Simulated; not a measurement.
## Phonon-limited resistivity of ZnRe in the Bh ordering

Question: is the lattice of ZnRe in the Bh ordering stable, and if so, what are its coupling constant and resistivity?

Main program and level: unnamed code; DFT PBEsol, scalar-relativistic, plane waves, PAW.

Most raw output is cut from this account.

The structure was built from a prototype and need not be the compound's stable phase.

### Step 1. Set-up

It takes space group P-6m2 (No. 187, hexagonal). The conventional cell has a = 2.763 Å, b = 2.763 Å, c = 4.512 Å, α = 90.00°, β = 90.00°, γ = 120.00°. Nearest to Re lie 6 Re at 2.76 Å and 6 Zn at 2.76 Å. Nearest to Zn lie 6 Zn at 2.76 Å and 6 Re at 2.76 Å. Farther neighbours are not listed.

### Step 2. Rough relaxation

The start is far from rest, so a relaxation with loose thresholds does the first part.

File input.yaml:

```yaml
crystal:
  lattice:
    - [2.76295, 0.0, 0.0]
    - [-1.38147, 2.39278, 0.0]
    - [0.0, 0.0, 4.5119]
  atoms:
    - { symbol: Re, position: [0.33333333, 0.66666667, 0.25] }
    - { symbol: Zn, position: [0.66666667, 0.33333333, 0.75] }
kpoints:
  mp_grid: { grid: [9, 9, 4] }
hamiltonian:
  xc: pbesol
scf:
  occupations: { method: gaussian, width: 0.1 }
output:
  forces: true
  stress: true
  eigenvalues: true
relax:
  adjacent_minimum: "off"
  f_tol: 0.05
  max_steps: 80
  cell: { stress_tol: 0.5 }
```

On the command line:

```sh
$ dft run input.yaml --threads 4 --pin off --max-ram 8192MiB --backend cpu --events-out ev --progress --plain --runs-dir out
```

Elapsed: 4.2 s, on 4 threads of Arm Neoverse V1, shared host; peak memory 0.33 GiB.

The steps of the relaxation:

```tsv
step	energy less that of the first step (eV)	largest force component (eV/Å)	pressure (GPa)	volume (Å³)
1	0.0000	0.0000	-11.76	29.83
2	0.0356	0.0000	18.45	26.53
3	-0.0622	0.0000	-1.61	28.44
4	-0.0633	0.0000	-0.03	28.26
5*	-0.0621	0.0000	-0.05	28.26
```

Relaxation steps marked * repeat the geometry before them on a plane-wave basis chosen anew for their cell, so energy and pressure can jump there. Relaxation step 2 was tried and not accepted.

Forces are held to the 12 operations that the run works with; a distortion that breaks them can't arise in this run.

```tsv
conventional cell, symmetrised	before	after	change
a (Å)	2.763	2.709	-2.0 %
b (Å)	2.763	2.709	-2.0 %
c (Å)	4.512	4.447	-1.4 %
volume (Å³/atom)	14.91	14.13	-5.3 %
```

The relaxed structure:

```xyz
2
Lattice="2.7089 0.0000 0.0000 -1.3544 2.3460 0.0000 0.0000 0.0000 4.4470" Properties=species:S:1:pos:R:3 pbc="T T T"
Re    0.0000    1.5640    1.1118
Zn    1.3544    0.7820    3.3353
```

Numbers from this step:

- pressure: -0.04998 GPa
- volume per atom: 14.13 Å³
- metallic on mesh: yes
- gap on the k-mesh: 0 eV

The largest force is now zero by symmetry and the largest stress component 0.051 GPa.

### Step 3. Relaxing cell and atoms

Lattice constant and positions set the bands and the force constants, so the cell is relaxed first.

File input.yaml:

```yaml
crystal:
  lattice:
    - [2.7088754862, -2.8303e-06, 0.0]
    - [-1.354435292, 2.3459564019, 0.0]
    - [0.0, 0.0, 4.4470412836]
  atoms:
    - { symbol: Re, position: [0.3333333333, 0.6666666667, 0.25] }
    - { symbol: Zn, position: [0.6666666667, 0.3333333333, 0.75] }
kpoints:
  mp_grid: { grid: [12, 12, 8] }
hamiltonian:
  xc: pbesol
scf:
  occupations: { method: gaussian, width: 0.1 }
output:
  forces: true
  stress: true
  eigenvalues: true
  write_density: true
  write_potential: true
  elf: true
  volumetric_format: npy
relax:
  adjacent_minimum: "off"
  f_tol: 0.005
  max_steps: 80
  cell: { stress_tol: 0.05 }
```

Wall time 7.2 s (4 threads); peak memory 0.4 GiB.

The steps of the relaxation:

```tsv
step	energy less that of the first step (eV)	largest force component (eV/Å)	pressure (GPa)	volume (Å³)
1	0.0000	0.0000	-0.62	28.26
2	-0.0020	0.0000	0.20	28.12
3	-0.0022	0.0000	-0.02	28.15
4	-0.0021	0.0000	-0.02	28.15
```

The log counts 1 steps on a newly chosen plane-wave basis, not all of them marked here; energy and pressure can jump at such steps.

```tsv
conventional cell, symmetrised	before	after	change
a (Å)	2.709	2.715	+0.2 %
b (Å)	2.709	2.715	+0.2 %
c (Å)	4.447	4.411	-0.8 %
volume (Å³/atom)	14.13	14.08	-0.4 %
```

Final coordinates:

```xyz
2
Lattice="2.7147 0.0000 0.0000 -1.3574 2.3510 0.0000 0.0000 0.0000 4.4114" Properties=species:S:1:pos:R:3 pbc="T T T"
Re    0.0000    1.5673    1.1028
Zn    1.3574    0.7837    3.3085
```

Numbers from this step:

```yaml
pressure: -0.02275 GPa
volume_per_atom: 14.08 Å³
```

Electrostatic potential energy in the ac plane at fractional y = 0.333, with atoms of Zn within 0.2 Å of it. With pseudopotentials it is smooth inside the atoms' cores, unlike the true potential.

Ten even steps from '0' (-25 eV) to '9' (19 eV):
```
99999998777899
99999986444568
99999853212246
89999742000125
79998631000014
79998631000013
79999631000024
89999742101235
99999974323357
99999997655689
99999999988999
99999999999999
88888999999999
87667889999998
65445789999998
53223578999987
42113578999987
53223578999987
64334689999987
76556789999998
87778899999999
98889999999999
99999999999999
```
Columns run along a (2.7 Å; values clipped at the 3rd and 97th percentile), rows up along c (4.4 Å). Atoms in or near the plane, at fractional coordinates: Zn at (0.67, 0.75).

Valence density in the ac plane at fractional y = 0.333, with atoms of Zn within 0.2 Å of it. It is the smooth field of the valence electrons, not physical close to the nuclei.

Ten steps, logarithmic in the rise over the least value, from '_' (0 e/Å³) to '@' (39 e/Å³):
```
________________........____
______________..::::::....__
____________..::--====--::..
__________..::==**####++--..
..________..--++%%@@@@##==::
..________..--++%%@@@@##==::
..________..::++##%%%%**==::
____________..--++**++==::..
____________..::::----::..__
______________..........____
____________________________
____________________________
____________________________
............________________
..::::::::....____________..
::------::::....________....
::--------::....________....
::--------::....________....
::::----::::....________....
....::::......____________..
__........__________________
____________________________
____________________________
```
Columns run along a (2.7 Å), rows up along c (4.4 Å). Atoms in or near the plane, at fractional coordinates: Zn at (0.67, 0.75).

ELF in the ac plane at fractional y = 0.333, with atoms of Zn within 0.2 Å of it. It is the smooth field of the valence electrons, not physical close to the nuclei.

Values, 22 rows by 14 columns, each cell a mean:
```
0.31 0.32 0.31 0.31 0.32 0.31 0.28 0.25 0.24 0.23 0.23 0.24 0.26 0.29
0.25 0.29 0.31 0.31 0.28 0.24 0.23 0.21 0.17 0.15 0.15 0.18 0.21 0.23
0.21 0.24 0.28 0.27 0.23 0.21 0.19 0.13 0.06 0.04 0.04 0.08 0.15 0.21
0.20 0.21 0.25 0.24 0.20 0.20 0.15 0.05 0.01 0.00 0.00 0.02 0.08 0.18
0.20 0.20 0.23 0.22 0.19 0.19 0.12 0.02 0.00 0.00 0.00 0.00 0.05 0.15
0.20 0.20 0.23 0.22 0.19 0.19 0.12 0.02 0.00 0.00 0.00 0.00 0.05 0.15
0.20 0.21 0.25 0.24 0.20 0.20 0.15 0.06 0.01 0.00 0.01 0.02 0.08 0.17
0.22 0.24 0.28 0.27 0.23 0.21 0.19 0.13 0.07 0.04 0.05 0.08 0.15 0.20
0.25 0.29 0.31 0.30 0.28 0.25 0.23 0.20 0.16 0.14 0.14 0.17 0.21 0.23
0.31 0.31 0.30 0.30 0.31 0.30 0.28 0.26 0.24 0.23 0.23 0.25 0.27 0.29
0.31 0.28 0.26 0.26 0.29 0.32 0.34 0.34 0.33 0.32 0.32 0.33 0.34 0.34
0.26 0.22 0.21 0.21 0.23 0.28 0.34 0.39 0.42 0.43 0.43 0.42 0.38 0.32
0.22 0.20 0.21 0.21 0.21 0.24 0.30 0.38 0.44 0.47 0.47 0.43 0.36 0.28
0.24 0.26 0.29 0.29 0.27 0.25 0.28 0.35 0.42 0.46 0.46 0.41 0.32 0.26
0.31 0.38 0.42 0.42 0.37 0.31 0.29 0.33 0.40 0.44 0.44 0.39 0.31 0.27
0.37 0.47 0.51 0.51 0.45 0.37 0.31 0.33 0.39 0.43 0.42 0.38 0.31 0.30
0.38 0.47 0.52 0.51 0.46 0.37 0.31 0.33 0.39 0.43 0.42 0.38 0.31 0.30
0.31 0.38 0.43 0.42 0.38 0.32 0.29 0.33 0.40 0.44 0.44 0.38 0.31 0.28
0.24 0.26 0.29 0.29 0.27 0.25 0.28 0.34 0.42 0.46 0.45 0.40 0.32 0.25
0.22 0.20 0.20 0.20 0.21 0.24 0.30 0.38 0.44 0.48 0.47 0.43 0.36 0.27
0.26 0.21 0.20 0.21 0.23 0.28 0.35 0.40 0.44 0.45 0.44 0.43 0.39 0.32
0.32 0.28 0.26 0.26 0.29 0.33 0.35 0.35 0.33 0.32 0.32 0.33 0.35 0.35
```
Columns run along a (2.7 Å), rows up along c (4.4 Å). Atoms in or near the plane, at fractional coordinates: Zn at (0.67, 0.75).

The largest force is now zero by symmetry and the largest stress component 0.023 GPa.

### Step 4. Relaxing tightly for phonons

No force is left; the cell is relaxed once more with another smearing and tight thresholds.

input.yaml, the sections that differ from step 3:

```yaml
crystal:
  lattice:
    - [2.7147080759, -2.8364e-06, 0.0]
    - [-1.3573515816, 2.3510075758, 0.0]
    - [0.0, 0.0, 4.4113575663]
  atoms:
    - { symbol: Re, position: [0.3333333333, 0.6666666667, 0.25] }
    - { symbol: Zn, position: [0.6666666667, 0.3333333333, 0.75] }
scf:
  occupations: { method: methfessel_paxton, width: 0.2 }
relax:
  adjacent_minimum: "off"
  f_tol: 0.001
  max_steps: 60
  cell: { stress_tol: 0.01 }
# kpoints, hamiltonian, output: as in step 3
```

Elapsed: 6.7 s, on 4 threads; peak memory 0.4 GiB.

Little changed from the start: no atom moved by 0.005 Å and no cell edge by 0.1 %.

Numbers from this step:

| Quantity | Value |
| --- | --- |
| pressure | -4.99e-4 GPa |

Electrostatic potential energy in the ac plane at fractional y = 0.333, with atoms of Zn within 0.2 Å of it. With pseudopotentials it is smooth inside the atoms' cores, unlike the true potential.

Values in eV, 22 rows by 14 columns, each cell a mean:
```
 18  19  19  19  18  17  16  13   9   7   7  11  15  17
 17  18  19  19  18  16  10   1  -5  -8  -7  -3   4  13
 14  18  19  18  17  12   0 -10 -15 -18 -17 -14  -7   4
 10  17  18  18  16   6  -7 -16 -23 -25 -25 -21 -13  -3
  7  16  18  17  14   2 -11 -20 -25 -25 -25 -25 -17  -7
  7  16  18  17  14   2 -11 -20 -25 -25 -25 -25 -17  -7
 10  17  18  18  15   6  -7 -16 -23 -24 -24 -21 -13  -3
 14  18  19  18  17  11   0  -9 -15 -18 -18 -14  -7   4
 17  18  19  19  18  16   9   1  -5  -7  -7  -3   4  12
 18  18  19  19  18  17  16  12   8   6   6   9  14  17
 17  17  17  17  17  17  17  17  16  16  16  17  17  17
 16  14  14  14  15  16  17  18  18  19  19  18  18  17
 12   9   8   8  10  13  15  17  19  19  19  18  17  15
  7   2  -2  -1   3   8  13  16  18  19  19  18  15  12
  1  -7 -11 -10  -5   3  10  15  17  19  18  17  14   9
 -3 -12 -17 -16 -10  -1   8  14  17  18  18  16  13   7
 -3 -12 -17 -16 -10  -1   8  14  17  18  18  16  13   7
  1  -7 -12 -11  -6   3  10  15  17  19  18  17  14   9
  7   1  -2  -2   2   8  13  16  18  19  19  18  15  12
 12   9   7   8  10  13  15  17  19  19  19  19  17  15
 15  14  13  14  14  16  17  18  18  19  19  18  18  17
 17  17  17  17  17  17  17  17  17  17  17  17  17  17
```
Columns run along a (2.7 Å; values clipped at the 3rd and 97th percentile), rows up along c (4.4 Å). Atoms in or near the plane, at fractional coordinates: Zn at (0.67, 0.75).

ELF in the ac plane at fractional y = 0.333, with atoms of Zn within 0.2 Å of it. It is the smooth field of the valence electrons, not physical close to the nuclei.

Ten even steps from '0' (0.00) to '9' (0.54):
```
55555554444445
45555443323344
44554332100133
33443321000013
33443320000002
33443320000002
33443320000013
34444331000023
45554443211234
55555544433444
65555655544556
54444567777776
43333467888875
33444456888764
45665456788754
67887656788755
79998756777655
68998656777755
56776556788755
44444456788764
43333457888865
44334567888876
55445666655666
```
Columns run along a (2.7 Å), rows up along c (4.4 Å). Atoms in or near the plane, at fractional coordinates: Zn at (0.67, 0.75).

Valence density in the ac plane at fractional y = 0.333, with atoms of Zn within 0.2 Å of it. It is the smooth field of the valence electrons, not physical close to the nuclei.

Ten steps, logarithmic in the rise over the least value, from '0' (0 e/Å³) to '9' (39 e/Å³):
```
00000000111100
00000001222110
00000012344321
00000124677531
10000135899742
10000135899742
10000125788642
00000013565421
00000012233210
00000001111100
00000000000000
00000000000000
00000000000000
11111100000000
12222110000001
23332211000011
23333211000011
23333211000011
22332211000011
11221110000001
01111000000000
00000000000000
00000000000000
```
Columns run along a (2.7 Å), rows up along c (4.4 Å). Atoms in or near the plane, at fractional coordinates: Zn at (0.67, 0.75).

The largest force is now zero by symmetry and the largest stress component 9.4e-4 GPa, small enough for phonons.

### Step 5. Phonons: q 2×2×1, k 6×6×4

Couplings are defined for a stable lattice alone, so phonons come first.

File input.yaml:

```yaml
crystal:
  lattice:
    - [2.7146968689, -2.8364e-06, 0.0]
    - [-1.3573459781, 2.3509978702, 0.0]
    - [0.0, 0.0, 4.4107747774]
  atoms:
    - { symbol: Re, position: [0.3333333333, 0.6666666667, 0.25] }
    - { symbol: Zn, position: [0.6666666667, 0.3333333333, 0.75] }
kpoints:
  mp_grid: { grid: [6, 6, 4] }
hamiltonian:
  xc: pbesol
scf:
  occupations: { method: methfessel_paxton, width: 0.2 }
output:
  eigenvalues: true
phonons:
  method: dfpt
  qmesh: [2, 2, 1]
  temperatures: { t_max: 1000, t_step: 50 }
  qpath:
    path:
      - [[0.0, 0.0, 0.0], [0.5, 0.0, 0.0], [0.33333333, 0.33333333, 0.0], [0.0, 0.0, 0.0], [0.0, 0.0, 0.5], [0.5, 0.0, 0.5], [0.33333333, 0.33333333, 0.5], [0.0, 0.0, 0.5]]
      - [[0.5, 0.0, 0.5], [0.5, 0.0, 0.0]]
      - [[0.33333333, 0.33333333, 0.5], [0.33333333, 0.33333333, 0.0]]
    npoints: 10
```

Run time: 8.7 s. Hardware: 4 threads; peak memory 0.47 GiB; 31 s of CPU time.

This step gave:

```yaml
share_of_imaginary_modes_in_the_plain_interpolation_between_solved_wavevectors: 0.0317
highest_frequency_solved_or_plainly_interpolated: 247.7 cm⁻¹
```

Solved on the 2×2×1 mesh alone; all other wavevectors are interpolated, and an axis with one point has no dispersion of its own. Phonon branches along the path, in cm⁻¹:

```tsv
point	branch 1	branch 2	branch 3	branch 4	branch 5	branch 6
Γ	0	0	0	107	107	248
halfway	-22	69	110	125	163	231
M	-40	101	116	169	211	212
halfway	64	102	136	160	200	211
K	103	117	132	170	180	209
halfway	37	77	109	145	165	227
Γ	0	0	0	107	107	248
halfway	35	35	81	101	101	234
A	55	55	92	92	126	213
halfway	32	103	117	133	156	211
L	-30	106	113	180	201	210
halfway	71	105	135	167	193	209
H	103	132	132	170	170	209
halfway	51	114	114	139	164	211
A	55	55	92	92	126	213
jump to L	-30	106	113	180	201	210
halfway	-36	103	115	174	207	211
M	-40	101	116	169	211	212
jump to H	103	132	132	170	170	209
halfway	103	124	132	170	176	209
K	103	117	132	170	180	209
```

Lowest modes at the softest wavevector of the mesh. Modes at q = (0.000, 0.500, 0.000), with each element's share of the kinetic energy (negative means imaginary):

```tsv
mode	frequency (cm⁻¹)	Re %	Zn %
1	-39.8	96	4
2	100.8	97	3
3	116.0	4	96
4	168.8	75	25
5	210.7	25	75
6	212.2	3	97
```

Displacements in mode 1 (-39.8 cm⁻¹), the largest set to 1, in the home cell:
```
Re1 -1.00  0.00  0.00
Zn2 -0.36  0.00  0.00
```

Displacements in mode 2 (100.8 cm⁻¹), the largest set to 1, in the home cell:
```
Re1  0.00  0.00 -1.00
Zn2  0.00  0.00 -0.30
```

Among the solved wavevectors the lowest mode, translations apart, is -39.8 cm⁻¹, imaginary.

### Step 6. Lattice stability: q 3×3×2, k 9×9×6

An imaginary mode on so few k-points may come from the sampling, so the phonons are repeated with another q and k mesh.

input.yaml, as its differences from that of step 5:

```diff
@@ -9,3 +9,3 @@
 kpoints:
-  mp_grid: { grid: [6, 6, 4] }
+  mp_grid: { grid: [9, 9, 6] }
 hamiltonian:
@@ -18,3 +18,3 @@
   method: dfpt
-  qmesh: [2, 2, 1]
+  qmesh: [3, 3, 2]
   temperatures: { t_max: 1000, t_step: 50 }
```

The job ended after 81 s (4 threads; peak memory 0.75 GiB).

Numbers from this step:

```yaml
zero_point_energy: 0.05157 eV/cell
share_of_imaginary_modes_in_the_plain_interpolation_between_solved_wavevectors: 0
highest_frequency_solved_or_plainly_interpolated: 249.3 cm⁻¹
debye_temperature_second_moment: 277 K
```

Solved on the 3×3×2 mesh alone; all other wavevectors are interpolated. The phonon branches at the labelled points (cm⁻¹):

```tsv
point	branch 1	branch 2	branch 3	branch 4	branch 5	branch 6
Γ	0	0	0	110	110	249
halfway	42	81	116	120	153	234
M	53	103	128	153	202	214
halfway	68	92	142	155	198	213
K	79	80	144	170	192	212
halfway	52	86	121	132	161	230
Γ	0	0	0	110	110	249
halfway	40	40	93	105	105	240
A	63	63	96	96	141	225
halfway	75	98	112	122	183	229
L	91	124	125	128	212	232
halfway	105	107	124	150	204	231
H	93	118	124	176	187	229
halfway	84	102	114	129	188	230
A	63	63	96	96	141	225
jump to L	91	124	125	128	212	232
halfway	73	112	127	145	202	227
M	53	103	128	153	202	214
jump to H	93	118	124	176	187	229
halfway	89	102	131	178	186	222
K	79	80	144	170	192	212
```

Lowest modes at the softest wavevector of the mesh. The modes at q = (0.333, 0.000, 0.000) (shares of kinetic energy by element, %):

```tsv
mode	frequency (cm⁻¹)	Re %	Zn %
1	48.8	78	22
2	94.8	86	14
3	121.7	22	78
4	138.1	90	10
5	178.3	10	90
6	224.9	14	86
```

Displacements in mode 1 (48.8 cm⁻¹), the largest set to 1, in the home cell (x, y, z of the real part, then of the imaginary part):
```
Re1 -0.58  1.00  0.00  0.03 -0.05  0.00
Zn2 -0.52  0.90  0.00 -0.03  0.05  0.00
```

Displacements in mode 6 (224.9 cm⁻¹), the largest set to 1, in the home cell (x, y, z of the real part, then of the imaginary part):
```
Re1  0.00  0.00 -0.20  0.00  0.00  0.13
Zn2  0.00  0.00  1.00  0.00  0.00  0.03
```

Among the solved wavevectors the lowest mode, translations apart, is 48.8 cm⁻¹, so these are real on this k mesh. This mesh lacks the wavevector at which the coarser one was unstable.

### Step 7. Electron–phonon run: q 3×3×2, k 9×9×6, scattering 18×18×8

Phonons, couplings and the Boltzmann equation in one run.

input.yaml, as its differences from that of step 6:

```diff
@@ -26 +26,4 @@
     npoints: 10
+  electrical_resistivity:
+    mesh: [18, 18, 8]
+    temperatures: [20.0, 50.0, 77.0, 100.0, 150.0, 200.0, 300.0, 400.0, 600.0, 800.0]
```

Run time: 3.8 min. Hardware: 4 threads; peak memory 2.3 GiB.

Numbers from this step:

- resistivity at 300 K: 22.83 μΩ cm, mean of the axes
- coupling constant λ: 0.6233
- density of states at the Fermi level: 0.5872 states/eV a spin and cell
- log mean phonon energy ħω_log: 13.23 meV
- transport coupling constant λ_tr: 0.7018, 0.7018, 0.6061 (xx, yy, zz)
- Drude plasma energy: 7.227, 7.227, 4.197 eV (xx, yy, zz)
- resistivity times mean free path: 6.111, 6.111, 20 × 10⁻¹⁶ Ω m² (xx, yy, zz)
- second-moment phonon energy ħω₂: 14.9 meV, from the broadened α²F curve
- coupling λ by branch: 0.252, 0.13, 0.093, 0.106, 0.0246, 0.0167 (branches by rank of frequency)

Some points of the scattering mesh along the symmetry lines, up to three branches each (those of largest λ), at most 39 rows; the frequencies are those of the scattering step, which can differ from the solved and plainly interpolated ones; single rows converge slowly. Mode couplings:

```tsv
q1	q2	q3	branch	ħω (meV)	λ_q	half width (meV)
0.4444	0.1111	0	1	9.48	0.462	0.0766
0.4444	0.1111	0	2	14.19	0.327	0.122
0.4444	0.1111	0	4	20.69	0.156	0.123
0.2222	0.2222	0	1	11.75	0.17	0.0432
0.2222	0.2222	0	2	13.25	0.312	0.101
0.2222	0.2222	0	4	18.62	0.201	0.129
0	0	0.125	1	2.64	0.034	4.38e-4
0	0	0.125	2	2.64	0.034	4.38e-4
0	0	0.125	3	5.95	0.034	0.00222
0.1667	0	0.5	1	8.69	0.0896	0.0125
0.1667	0	0.5	2	12.87	0.0152	0.00465
0.1667	0	0.5	3	13.54	0.091	0.0308
0.3889	0.2222	0.5	1	14.22	0.244	0.0912
0.3889	0.2222	0.5	2	14.57	0.0852	0.0334
0.3889	0.2222	0.5	3	18.16	0.188	0.115
0.1667	0.1667	0.5	1	11.95	0.0639	0.0168
0.1667	0.1667	0.5	3	15.14	0.254	0.107
0.1667	0.1667	0.5	4	15.94	0.0225	0.0105
0.5	0	0.375	1	11.04	0.212	0.0477
0.5	0	0.375	3	15.94	0.155	0.0724
0.5	0	0.375	4	20.18	0.0468	0.0351
0.3333	0.3333	0.5	1	14.45	0.209	0.0803
0.3333	0.3333	0.5	2	16.53	0.123	0.062
0.3333	0.3333	0.5	3	18.91	0.187	0.123
0.3333	0.3333	0	1	13.51	0.66	0.222
0.3333	0.3333	0	2	14.56	0.355	0.139
0.3333	0.3333	0	3	19.49	0.396	0.278
```

The run reports squared frequencies that differ by up to 53 % between the solve mesh and the fine mesh. By its own test the run is not converged in the mesh. λ = 0.623 and 22.8 μΩ cm at 300 K. The run's own test puts 123 % between its two finest meshes on the component of the resistivity at 300 K that moves most, so it is not converged. A coarser mesh gave an imaginary mode at a wavevector that this mesh lacks.

(Continued in part 2 of 2.)

[Logs are printed without paths, hosts, clocks, repeated set-up lines and the standing remarks that a program may print on its own settings, such as how far it seeks lower states.]

[Hosts, paths, dates, database ids (printed as entryN), source tags and the programs' standing remarks are cut or masked in the printed files.]
